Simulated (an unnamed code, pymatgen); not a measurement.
# Powder pattern of TiNiCl6

Space group R-3 (no. 148), a = 5.9173 Å, c = 15.9856 Å.

| site | atom | x | y | z |
| --- | --- | --- | --- | --- |
| 3b | Ni | 1/3 | 2/3 | 1/6 |
| 3a | Ti | 0 | 0 | 0 |
| 18f | Cl | 0.9988 | 0.6512 | 0.2502 |

A made-up structure: cell and coordinates come from a PBEsol relaxation of a made-up starting structure.

Predict the lines for Cu Kα (mean) X-rays, λ = 1.54184 Å, 5° to 45° (all lines), with no thermal factor.

| 2θ (°) | d (Å) | I | hkl |
| --- | --- | --- | --- |
| 16.637 | 5.3285 | 0.7 | 003 |
| 18.179 | 4.8799 | 1.8 | 101 |
| 20.588 | 4.3140 | 89.9 | 012 |
| 28.320 | 3.1514 | 26.4 | 104 |
| 30.207 | 2.9586 | 0.1 | 110 |
| 33.023 | 2.7125 | 0.6 | 015 |
| 33.639 | 2.6643 | 5.5 | 006 |
| 34.680 | 2.5867 | 100.0 | 113 |
| 35.482 | 2.5300 | 0.5 | 021 |
| 36.837 | 2.4399 | 9.8 | 202 |
| 41.882 | 2.1570 | 15.7 | 024 |
| 43.380 | 2.0859 | 0.3 | 107 |

The strongest lines are 113 at 34.68°, 012 at 20.59° and 104 at 28.32°. Calculated with pymatgen: kinematic powder X-ray diffraction, neutral independent atoms without anomalous dispersion, Lorentz-polarisation factor of an unpolarised beam without monochromator. In this Laue class inequivalent planes fall at the same angle; a line is named by one strong member, which may differ between radiations.

Give the powder pattern for neutrons of λ = 1.225 Å, 2θ from 1° to 40° (lines of intensity 1 or more; no thermal factor).

```csv
2θ (°),d (Å),I,hkl
13.201,5.3285,4.8,003
14.421,4.8799,12.1,101
16.325,4.3140,5.1,012
23.896,2.9586,11.6,110
26.101,2.7125,4.1,015
26.582,2.6643,17.2,006
27.395,2.5867,100.0,113
28.021,2.5300,3.6,021
32.993,2.1570,2.4,024
34.152,2.0859,2.5,107
35.678,1.9994,2.1,205
36.042,1.9798,28.5,116
37.150,1.9228,5.5,211
```

The strongest lines are 113 at 27.39°, 116 at 36.04° and 006 at 26.58°. Calculated with pymatgen: kinematic powder neutron diffraction, constant wavelength, bound coherent scattering lengths of natural elements, Lorentz factor 1/(sin² θ cos θ), nuclear scattering alone. In this Laue class inequivalent planes fall at the same angle; a line is named by one strong member, which may differ between radiations.

Scattering powers: Ni Z = 28, b = 10.3 fm, Ti Z = 22, b = -3.438 fm and Cl Z = 17, b = 9.577 fm. Ti scatters neutrons with a negative length.

Run times and hardware (TiNiCl6), all on 4 threads of Arm Neoverse V2, shared host:

| program | run | level | atoms | k-mesh | cutoff | wall time |
| --- | --- | --- | --- | --- | --- | --- |
| pymatgen | X-ray powder pattern | – | – | – | – | 1.4 s |
| pymatgen | neutron powder pattern | – | – | – | – | 1.2 s |
| unnamed code | cell relaxation | PBEsol, spin-polarised | 8 | 5×5×5 | 420 eV | 53 s |

[Logs are printed without paths, hosts, clocks, repeated set-up lines and the standing remarks that a program may print on its own settings, such as how far it seeks lower states.]

[A formula made up here can match a known compound.]
